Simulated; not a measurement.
## Si/CeO2/CoSi2: a contact from a semiconductor to a metal

Wanted: barrier heights, local density of states and T(E) for Si/CeO2/CoSi2. The semiconductor is Si diamond(111), undoped, with its far face capped by hydrogen, and the metal is CoSi2 fluorite(111) turned by 180 degrees (type B), with CeO2 fluorite(111) between them (whole trilayers). After relaxation the nearest pair at the metal is Si–O at 1.70 Å, along the normal. The common net has a side of 3.868 Å, which strains the semiconductor by +0.0 %, the layer between by +0.2 % and the metal by +2.1 %, against typed lattice constants near PBE's. The first steps treat the bulk crystals alone.

Method: PBE DFT, plane waves, PAW files, in the first sound run; inputs show where later runs differ.

## 1. Starting point

The structure is cubic, space group Fd-3m (No. 227). Conventional cell: a = 5.470 Å, b = 5.470 Å, c = 5.470 Å, α = 90.00°, β = 90.00°, γ = 90.00°. Si has 4 Si at 2.37 Å nearest.

## 2. Layer spacing of the electrode, 6 atoms

The electrode is held to the junction's net and relaxed along the normal; its spacing is used for the ideal lead layers.

Contents of input.yaml:

```yaml
crystal:
  lattice:
    - [3.868, 0.0, 0.0]
    - [-1.934, 3.3497862618, 0.0]
    - [0.0, 0.0, 9.474102032]
  atoms:
    - { symbol: Si, position: [0.0, 0.0, 0.0] }
    - { symbol: Si, position: [0.0, 0.0, 0.25] }
    - { symbol: Si, position: [0.3333333333, 0.6666666667, 0.3333333333] }
    - { symbol: Si, position: [0.3333333333, 0.6666666667, 0.5833333333] }
    - { symbol: Si, position: [0.6666666667, 0.3333333333, 0.6666666667] }
    - { symbol: Si, position: [0.6666666667, 0.3333333333, 0.9166666667] }
kpoints:
  mp_grid: { grid: [12, 12, 3] }
scf:
  occupations: { method: fermi_dirac, width: 0.1 }
  max_iter: 150
hamiltonian:
  xc: pbe
relax:
  f_tol: 0.01
  max_steps: 40
  cell: { fix: [a, b, angles] }
```

Started as:

```sh
$ dft run input.yaml --threads 8 --pin off --max-ram 24576MiB --backend cpu --events-out ev --progress --plain --runs-dir out
```

Numbers of over 12 decimals in the logs are rounded to 6 here.

Log:

```text
Engine: dft, aarch64-unknown-linux-gnu
Pseudopotentials: kind: paw
Pseudopotential: Si, paw, valence charge 4, recommended cutoff 420 eV (normal), Si.paw
Functional definition: PBE
  parameter kappa = 0.804
  parameter beta = 0.066725
  exchange = pbe_x(kappa = kappa, mu = beta*pi^2/3)
  correlation = pbe_c(beta = beta)
Crystal: 6 atoms, lattice volume = 122.756 Å³
Basis set: ecut = 420 eV, 2431 PW (Γ), exchange–correlation on 54×54×128 points (8 copies of the dense FFT grid, shifted against one another)
Bands: 18, of which v1, the nominal top of the filled ones, is band 12 counted from 1 (11 counted from 0)
Symmetry: 36 space group operations
Space group: R-3m (ITA 166), of the structure as read, at distance tolerance 5.0e-5 Å
k-points: 50 of 432
Non-local potential: Si, projectors of the file, l = 0: 2, l = 1: 2, l = 2: 2
PAW form: soft (Blöchl's): semilocal exchange-correlation on the pseudo side does not see the compensation charge
PAW one-centre angular grid: Si, 110 points (default); XC on 64 Gauss nodes
Initial density: superposition of atomic densities (neutral atoms: chi_scale 0, normalization atom), corrected by the library's trained network
Initial wavefunctions: pseudopotential atomic-orbital guess
Functional: x = pbe(κ = 0.804, μ = 0.219515), c = pbe(β = 0.066725)
SCF iter   1: F=—  HF=-3814.860064 eV  |F-HF|=—  |Δ(HF+E_count)|=         —  Δρ=1.29e-3  dr2=1.36e-3  ethr=1.77e-3  ⟨swp⟩=6.6  Hψ=5602  notcnv=0
preconditioner: auto → Resta (q_TF=auto, 2.079 Å⁻¹)  ε∞=5.4  [insulator: Δε(μ)=0.737 eV  Ē_g=7.830 eV  σ=0.100 eV  W_gap=0.95  n_scr=24 (ndim 8)  ℏωp=16.4 eV  f_vac=0.000  D(μ)=0.04/eV (n_scr^D=0)  ε∞_Penn≈5.4]
SCF iter   2: F=—  HF=-3814.861012 eV  |F-HF|=—  |Δ(HF+E_count)|=   9.48e-4  Δρ=6.96e-4  dr2=4.14e-4  ethr=5.68e-6  ⟨swp⟩=2.3  Hψ=1814  notcnv=0
SCF iter   3: F=—  HF=-3814.861168 eV  |F-HF|=—  |Δ(HF+E_count)|=   1.56e-4  Δρ=8.37e-5  dr2=1.12e-5  ethr=1.73e-6  ⟨swp⟩=2.0  Hψ=1500  notcnv=0
SCF iter   4: F=—  HF=-3814.861179 eV  |F-HF|=—  |Δ(HF+E_count)|=   1.05e-5  Δρ=2.15e-5  dr2=9.43e-7  ethr=4.66e-8  ⟨swp⟩=2.0  Hψ=1500  notcnv=0
iter 5 did not close the SCF: its close was put off for the readings that it lacked (scf_convergence_deferred on its scf_iter line)
SCF iter   5: F=-3814.861179 eV  HF=-3814.861179 eV  |F-HF|=2.62e-8  |Δ(HF+E_count)|=   9.27e-7  Δρ=4.84e-6  dr2=1.59e-8  ethr=3.93e-9  ⟨swp⟩=2.0  Hψ=1496  notcnv=0
SCF iter   6: F=-3814.861179 eV  HF=-3814.861179 eV  |F-HF|=8.64e-11  |Δ(HF+E_count)|=   3.07e-8  Δρ=1.61e-6  dr2=2.12e-9  ethr=6.62e-11  ⟨swp⟩=2.1  Hψ=3021  notcnv=0
SCF 1 converged in 6 iterations: F = -3814.861179 eV  dr2 = 2.12e-9
  greatest PAW one-centre occupation: 0.633 electrons in one spin orbital (limit 2), on the Si atom at site 5 (counted from 0), in its partial waves of l = 0
relax step   1: F+E_penalty+E_count = -3814.86117947 eV  Δ(F+E_penalty+E_count) = +0.000e0 eV  max|allowed force component| = 7.205e-4 eV/Å  Δτ_max = 0.0000 Å  P = +0.003 GPa  Ω = 122.756 Å³  fix = [a, b, alpha, beta, gamma]  reactions: a +0.005, b +0.005 GPa  (6 SCF iters, dr2 threshold 1.00e-7 eV, accepted)
Initial density: handed on by an earlier stage of this run
Initial wavefunctions: pseudopotential atomic-orbital guess (no wavefunctions were taken with the density)
iter 1 solved again at ethr=5.58e-8 eV; its pass at ethr=3.10e-3 eV (dr2=1.34e-5 eV) is discarded
SCF iter   1: F=—  HF=-3814.861178 eV  |F-HF|=—  |Δ(HF+E_count)|=         —  Δρ=1.44e-6  dr2=1.24e-9  ethr=5.58e-8  ⟨swp⟩=3.2  Hψ=8277  notcnv=0
eigensolver tolerance schedule: the retry pair's looser diagonalisation over-reported the residual by 10795.03 of it (diagonalisation noise at 0.24 of the residual, at the tolerance the schedule requests for it); recorded, not acted on — ethr = c·dr2/N_el stays at c = 1.0e-1
preconditioner: auto → Resta (q_TF=auto, 2.079 Å⁻¹)  ε∞=5.4  [insulator: Δε(μ)=0.739 eV  Ē_g=7.831 eV  σ=0.100 eV  W_gap=0.95  n_scr=24 (ndim 8)  ℏωp=16.4 eV  f_vac=0.000  D(μ)=0.04/eV (n_scr^D=0)  ε∞_Penn≈5.4]
SCF iter   2: F=—  HF=-3814.861179 eV  |F-HF|=—  |Δ(HF+E_count)|=   1.73e-6  Δρ=1.12e-6  dr2=1.09e-9  ethr=5.17e-12  ⟨swp⟩=3.2  Hψ=2074  notcnv=0
SCF iter   3: F=—  HF=-3814.861179 eV  |F-HF|=—  |Δ(HF+E_count)|=  1.06e-10  Δρ=4.08e-7  dr2=1.47e-10  ethr=4.54e-12  ⟨swp⟩=2.0  Hψ=1247  notcnv=0
SCF iter   4: F=-3814.861179 eV  HF=-3814.861179 eV  |F-HF|=1.36e-12  |Δ(HF+E_count)|=  3.59e-11  Δρ=1.71e-8  dr2=1.73e-13  ethr=1.00e-12  ⟨swp⟩=4.0  Hψ=2907  notcnv=0
SCF 2 converged in 4 iterations: F = -3814.861179 eV  dr2 = 1.73e-13
relax step   2: F+E_penalty+E_count = -3814.86117947 eV  Δ(F+E_penalty+E_count) = -2.924e-10 eV  max|allowed force component| = 7.204e-4 eV/Å  Δτ_max = 0.0000 Å  P = +0.003 GPa  Ω = 122.756 Å³  fix = [a, b, alpha, beta, gamma]  reactions: a +0.005, b +0.005 GPa  stress off target by 1.20e-3 GPa on what of the cell is left free  SCF on the basis re-selected at this cell (its energy is not comparable with the rows above)  (4 SCF iters)
basis re-selected at this cell: Δ(F+E_penalty+E_count) = -2.924e-10 eV, ΔP = +0.000 GPa vs the last step (what re-selecting the basis moved, of the pressure what is left beyond the Pulay correction that the steps carried, after the strain that the cell walked since its last selection, with what the two solves' SCF thresholds leave and, on support functions, any second-order correction that the steps lacked; it is no  [...]
SCF converged after 4 iterations
Free energy (F): -3814.861179 eV
Harris-Foulkes:  -3814.861179 eV  (|F-HF|=1.36e-12)
Internal energy: -3814.858964 eV  (E = F + TS)
E sigma→0 (E₀):  -3814.860071 eV
Entropy (-TS):   -0.002216 eV (-0.369 meV/atom)
Fermi energy:    6.322458 eV
--- Per-component energies (eV) ---
  E_band       = 24.043848
  E_kinetic    = 240.400167
  E_local      = -168.417913  (includes V_loc(G=0)·N_el)
  E_nonlocal   = 155.251767
  E_hartree    = 45.515315
  E_xc         = -330.364243
  E_vxc        = -279.456073  (∫ρ·V_xc dr)
  E_paw        = -3076.584018  (= ΣΔE_a)
  E_vpaw       = -14.764767  (= ΣTr[D̂ρ^β])
  E_aug_tail   = 0.000038  (compensation charges beyond the density's cutoff)
  E_ewald      = -680.660077
  E_smearing   = -0.002216  (= −TS)
  E_closure    = 0.000000  (closes the sum)
  Σ components = -3814.861179   (vs F -3814.861179, Δ=0.00e0)
--- Forces (eV/Å), atoms counted from 1 ---
  atom   1  Si    -0.00000000     0.00000000    -0.00072036
  atom   2  Si     0.00000000    -0.00000000     0.00072036
  atom   3  Si     0.00000000     0.00000000    -0.00072036
  atom   4  Si     0.00000000    -0.00000000     0.00072036
  atom   5  Si    -0.00000000     0.00000000    -0.00072036
  atom   6  Si    -0.00000000    -0.00000000     0.00072036
  max |Σ_I F_I| component: 3.70e-17 eV/Å
--- Stress (GPa, compression-positive) ---
        0.004993      -0.000000       0.000000
        0.000000       0.004993       0.000000
        0.000000      -0.000000      -0.001198
  P = ⅓ Tr σ = 0.0029 GPa (0.029 kbar)
--- Relaxed structure (1 steps of the walk, 1 accepted, 1 SCFs on fresh bases) ---
  F+E_penalty+E_count = -3814.86117947 eV   max|allowed force component| = 7.204e-4 eV/Å   (the final SCF, on the basis selected at the relaxed cell)
  cell:  # Å, volume = 122.7557 Å³
    - [3.868000, 0.0, 0.0]
    - [-1.934000, 3.349786, 0.0]
    - [0.0, 0.0, 9.474102032]
  atoms:
    - { symbol: Si, position: [0.0, 0.0, 0.0] }
    - { symbol: Si, position: [0.0, 0.0, 0.250000] }
    - { symbol: Si, position: [0.333333, 0.666667, 0.333333] }
    - { symbol: Si, position: [0.333333, 0.666667, 0.583333] }
    - { symbol: Si, position: [0.666667, 0.333333, 0.666667] }
    - { symbol: Si, position: [0.666667, 0.333333, 0.916667] }
```

Wall time 1.5 s (8 threads of Arm Neoverse V2, shared host); peak memory 0.51 GiB.

Little changed from the start: no atom moved by 0.005 Å and no cell edge by 0.1 %.

Numbers from this step:

```
free energy  : -3814.8612 eV
Fermi energy : 6.322 eV
pressure     : 0.002930 GPa
```

## 3. Layer spacing of the electrode, 9 atoms

System of this step: CoSi2. The structure is trigonal, space group R-3m (No. 166). Conventional cell: a = 3.868 Å, b = 3.868 Å, c = 9.150 Å, α = 90.00°, β = 90.00°, γ = 120.00°. Si has 4 Co at 2.29 to 2.36 Å nearest. Co has 8 Si at 2.29 to 2.36 Å nearest. Farther neighbours are not listed.

The electrode is held to the junction's net and relaxed along the normal; its spacing is used for the ideal lead layers.

input.yaml, the sections that differ from step 2:

```yaml
crystal:
  lattice:
    - [3.868, 0.0, 0.0]
    - [-1.934, 3.3497862618, 0.0]
    - [0.0, 0.0, 9.150208531]
  atoms:
    - { symbol: Si, position: [0.0, 0.0, 0.0] }
    - { symbol: Co, position: [0.6666666667, 0.3333333333, 0.0833333333] }
    - { symbol: Si, position: [0.3333333333, 0.6666666667, 0.1666666667] }
    - { symbol: Si, position: [0.6666666667, 0.3333333333, 0.3333333333] }
    - { symbol: Co, position: [0.3333333333, 0.6666666667, 0.4166666667] }
    - { symbol: Si, position: [0.0, 0.0, 0.5] }
    - { symbol: Si, position: [0.3333333333, 0.6666666667, 0.6666666667] }
    - { symbol: Co, position: [0.0, 0.0, 0.75] }
    - { symbol: Si, position: [0.6666666667, 0.3333333333, 0.8333333333] }
# kpoints, scf, hamiltonian, relax: as in step 2
```

Log:

```text
[...]
Crystal: 9 atoms, lattice volume = 118.559 Å³
Basis set: ecut = 420 eV, 2311 PW (Γ), exchange–correlation on 54×54×128 points (8 copies of the dense FFT grid, shifted against one another)
Bands: 47, of which v1, the nominal top of the filled ones, is band 38 counted from 1 (37 counted from 0)
Symmetry: 36 space group operations
[...]
k-points: 50 of 432
[...]
SCF iter   1: F=—  HF=-19197.470498 eV  |F-HF|=—  |Δ(HF+E_count)|=         —  Δρ=3.88e-3  dr2=1.90e-2  ethr=1.77e-3  ⟨swp⟩=7.5  Hψ=9966  notcnv=0  defer=7
[...]
SCF iter   8: F=-19197.470920 eV  HF=-19197.470920 eV  |F-HF|=2.99e-8  |Δ(HF+E_count)|=   2.03e-7  Δρ=6.69e-6  dr2=3.59e-8  ethr=1.33e-10  ⟨swp⟩=4.1  Hψ=7735  notcnv=0
SCF 1 converged in 8 iterations: F = -19197.470920 eV  dr2 = 3.59e-8
[...]
relax step   1: F+E_penalty+E_count = -19197.47092033 eV  Δ(F+E_penalty+E_count) = +0.000e0 eV  max|allowed force component| = 3.443e-1 eV/Å  Δτ_max = 0.0000 Å  P = -4.131 GPa  Ω = 118.559 Å³  fix = [a, b, alpha, beta, gamma]  reactions: a -7.587, b -7.587 GPa  (8 SCF iters, dr2 threshold 1.00e-7 eV, accepted)
Crystal: 9 atoms, lattice volume = 118.623 Å³
[...]
SCF iter   6: F=-19197.490106 eV  HF=-19197.490106 eV  |F-HF|=9.97e-10  |Δ(HF+E_count)|=   1.99e-9  Δρ=1.77e-6  dr2=4.23e-9  ethr=4.37e-11  ⟨swp⟩=1.5  Hψ=7055  notcnv=0
SCF 2 converged in 6 iterations: F = -19197.490106 eV  dr2 = 4.23e-9
relax step   2: F+E_penalty+E_count = -19197.49010638 eV  Δ(F+E_penalty+E_count) = -1.919e-2 eV  max|allowed force component| = 2.098e-1 eV/Å  Δτ_max = 0.0110 Å  P = -4.322 GPa  Ω = 118.623 Å³  energy of the carried Pulay correction = -2.711e-5 eV  fix = [a, b, alpha, beta, gamma]  reactions: a -7.272, b -7.272 GPa  (6 SCF iters, dr2 threshold 9.00e-7 eV, accepted)
Crystal: 9 atoms, lattice volume = 118.564 Å³
[...]
SCF iter   6: F=-19197.501669 eV  HF=-19197.501669 eV  |F-HF|=5.42e-10  |Δ(HF+E_count)|=   3.47e-9  Δρ=2.41e-6  dr2=6.82e-9  ethr=6.41e-11  ⟨swp⟩=1.9  Hψ=6971  notcnv=0
SCF 3 converged in 6 iterations: F = -19197.501669 eV  dr2 = 6.82e-9
relax step   3: F+E_penalty+E_count = -19197.50166889 eV  Δ(F+E_penalty+E_count) = -1.156e-2 eV  max|allowed force component| = 4.024e-3 eV/Å  Δτ_max = 0.0186 Å  P = -4.326 GPa  Ω = 118.564 Å³  energy of the carried Pulay correction = -2.219e-6 eV  fix = [a, b, alpha, beta, gamma]  reactions: a -6.617, b -6.617 GPa  (6 SCF iters, dr2 threshold 9.00e-7 eV, accepted)
[...]
relax step   4: F+E_penalty+E_count = -19197.50170314 eV  Δ(F+E_penalty+E_count) = -3.425e-5 eV  max|allowed force component| = 3.710e-4 eV/Å  Δτ_max = 0.0002 Å  P = -4.420 GPa  Ω = 118.633 Å³  energy of the carried Pulay correction = -3.125e-5 eV  fix = [a, b, alpha, beta, gamma]  reactions: a -6.654, b -6.654 GPa  (6 SCF iters, dr2 threshold 1.65e-7 eV, accepted)
[...]
relax step   5: F+E_penalty+E_count = -19197.50173778 eV  Δ(F+E_penalty+E_count) = -3.464e-5 eV  max|allowed force component| = 3.696e-4 eV/Å  Δτ_max = 0.0000 Å  P = -4.420 GPa  Ω = 118.633 Å³  fix = [a, b, alpha, beta, gamma]  reactions: a -6.655, b -6.655 GPa  stress off target by 5.11e-2 GPa on what of the cell is left free  SCF on the basis re-selected at this cell (its energy is not comparable with the rows above)  (8 SCF iters)
[...]
relax step   6: F+E_penalty+E_count = -19197.50173221 eV  Δ(F+E_penalty+E_count) = +5.572e-6 eV  max|allowed force component| = 1.299e-4 eV/Å  Δτ_max = 0.0001 Å  P = -4.446 GPa  Ω = 118.652 Å³  energy of the carried Pulay correction = -8.356e-6 eV  fix = [a, b, alpha, beta, gamma]  reactions: a -6.668, b -6.668 GPa  (6 SCF iters, dr2 threshold 6.53e-9 eV, accepted)
[...]
SCF iter   8: F=-19197.501742 eV  HF=-19197.501742 eV  |F-HF|=0.00e0  |Δ(HF+E_count)|=    0.00e0  Δρ=8.26e-9  dr2=2.95e-14  ethr=1.00e-12  ⟨swp⟩=1.0  Hψ=4900  notcnv=0
SCF 7 converged in 8 iterations: F = -19197.501742 eV  dr2 = 2.95e-14
relax step   7: F+E_penalty+E_count = -19197.50174206 eV  Δ(F+E_penalty+E_count) = -9.850e-6 eV  max|allowed force component| = 1.303e-4 eV/Å  Δτ_max = 0.0000 Å  P = -4.446 GPa  Ω = 118.652 Å³  fix = [a, b, alpha, beta, gamma]  reactions: a -6.668, b -6.668 GPa  stress off target by 2.48e-3 GPa on what of the cell is left free  SCF on the basis re-selected at this cell (its energy is not comparable with the rows above)  (8 SCF iters)
[...]
SCF converged after 8 iterations
Free energy (F): -19197.501742 eV
[...]
Internal energy: -19197.399586 eV  (E = F + TS)
E sigma→0 (E₀):  -19197.450664 eV
Entropy (-TS):   -0.102156 eV (-11.351 meV/atom)
Fermi energy:    12.410758 eV
[...]
--- Forces (eV/Å), atoms counted from 1 ---
  atom   1  Si    -0.00000000     0.00000000     0.00013028
  atom   2  Co     0.00000000    -0.00000000    -0.00000000
  atom   3  Si    -0.00000000    -0.00000000    -0.00013028
  atom   4  Si     0.00000000     0.00000000     0.00013028
  atom   5  Co    -0.00000000    -0.00000000     0.00000000
  atom   6  Si    -0.00000000    -0.00000000    -0.00013028
  atom   7  Si     0.00000000     0.00000000     0.00013028
  atom   8  Co     0.00000000     0.00000000     0.00000000
  atom   9  Si     0.00000000    -0.00000000    -0.00013028
  max |Σ_I F_I| component: 4.93e-17 eV/Å
--- Stress (GPa, compression-positive) ---
       -6.668028      -0.000000      -0.000000
        0.000000      -6.668028      -0.000000
       -0.000000       0.000000      -0.002480
  P = ⅓ Tr σ = -4.4462 GPa (-44.462 kbar)
--- Relaxed structure (5 steps of the walk, 5 accepted, 2 SCFs on fresh bases) ---
[...]
cell:  # Å, volume = 118.6521 Å³
    - [3.868000, 0, 0]
    - [-1.934000, 3.349786, 0]
    - [0, 0, 9.157397]
  atoms:
    - { symbol: Si, position: [5.615654941234103e-19, 0, 0.00320728] }
    - { symbol: Co, position: [0.666667, 0.333333, 0.083333] }
    - { symbol: Si, position: [0.333333, 0.666667, 0.163459] }
    - { symbol: Si, position: [0.666667, 0.333333, 0.336541] }
    - { symbol: Co, position: [0.333333, 0.666667, 0.416667] }
    - { symbol: Si, position: [-5.615654941234104e-19, 0, 0.496793] }
    - { symbol: Si, position: [0.333333, 0.666667, 0.669874] }
    - { symbol: Co, position: [0, 0, 0.75] }
    - { symbol: Si, position: [0.666667, 0.333333, 0.830126] }
```

The job ended after 13 s (8 threads; peak memory 0.73 GiB).

This run has no spin polarisation, although Co can carry a moment.

Relaxation path:

```tsv
step	energy less that of the first step (eV)	largest force component (eV/Å)	pressure (GPa)	volume (Å³)
1	0.0000	0.3443	-4.13	118.56
2	-0.0192	0.2098	-4.32	118.62
3	-0.0307	0.0040	-4.33	118.56
4	-0.0308	0.0004	-4.42	118.63
5*	-0.0308	0.0004	-4.42	118.63
6	-0.0308	0.0001	-4.45	118.65
7*	-0.0308	0.0001	-4.45	118.65
```

Relaxation steps marked * repeat the geometry before them on a plane-wave basis chosen anew for their cell, so energy and pressure can jump there.

Forces are held to the 36 operations that the run works with; a distortion that breaks them can't arise in this run.

```tsv
conventional cell, symmetrised	before	after	change
a (Å)	3.868	3.868	-0.0 %
b (Å)	3.868	3.868	-0.0 %
c (Å)	9.150	9.157	+0.1 %
volume (Å³/atom)	13.17	13.18	+0.1 %
```

The atoms that moved most (Å, as changes of fractional coordinates times the final cell):

```tsv
atom	dx	dy	dz	length
Si4	0.000	0.000	0.029	0.029
Si3	0.000	0.000	-0.029	0.029
Si1	0.000	0.000	0.029	0.029
Si6	0.000	0.000	-0.029	0.029
Si7	0.000	0.000	0.029	0.029
Si9	0.000	0.000	-0.029	0.029
```

The relaxed structure:

```cif
data_structure
_symmetry_space_group_name_H-M 'P 1'
_symmetry_Int_Tables_number 1
_cell_length_a 3.8680
_cell_length_b 3.8680
_cell_length_c 9.1574
_cell_angle_alpha 90.000
_cell_angle_beta 90.000
_cell_angle_gamma 120.000
_cell_volume 118.65
loop_
_atom_site_label
_atom_site_type_symbol
_atom_site_fract_x
_atom_site_fract_y
_atom_site_fract_z
_atom_site_occupancy
Si1 Si 0.00000 0.00000 0.00321 1
Co2 Co 0.66667 0.33333 0.08333 1
Si3 Si 0.33333 0.66667 0.16346 1
Si4 Si 0.66667 0.33333 0.33654 1
Co5 Co 0.33333 0.66667 0.41667 1
Si6 Si 0.00000 0.00000 0.49679 1
Si7 Si 0.33333 0.66667 0.66987 1
Co8 Co 0.00000 0.00000 0.75000 1
Si9 Si 0.66667 0.33333 0.83013 1
```

This step gave:

```
free energy  : -19197.5017 eV
Fermi energy : 12.41 eV
pressure     : -4.446 GPa
```

The relaxation ends with a largest force component of 1.3e-4 eV/Å.

(Part 1 of 4 ends here.)

[Logs are printed without paths, hosts, clocks, repeated set-up lines and the standing remarks that a program may print on its own settings, such as how far it seeks lower states.]

[Hosts, paths, dates, database ids (printed as entryN), source tags and the programs' standing remarks are cut or masked in the printed files.]
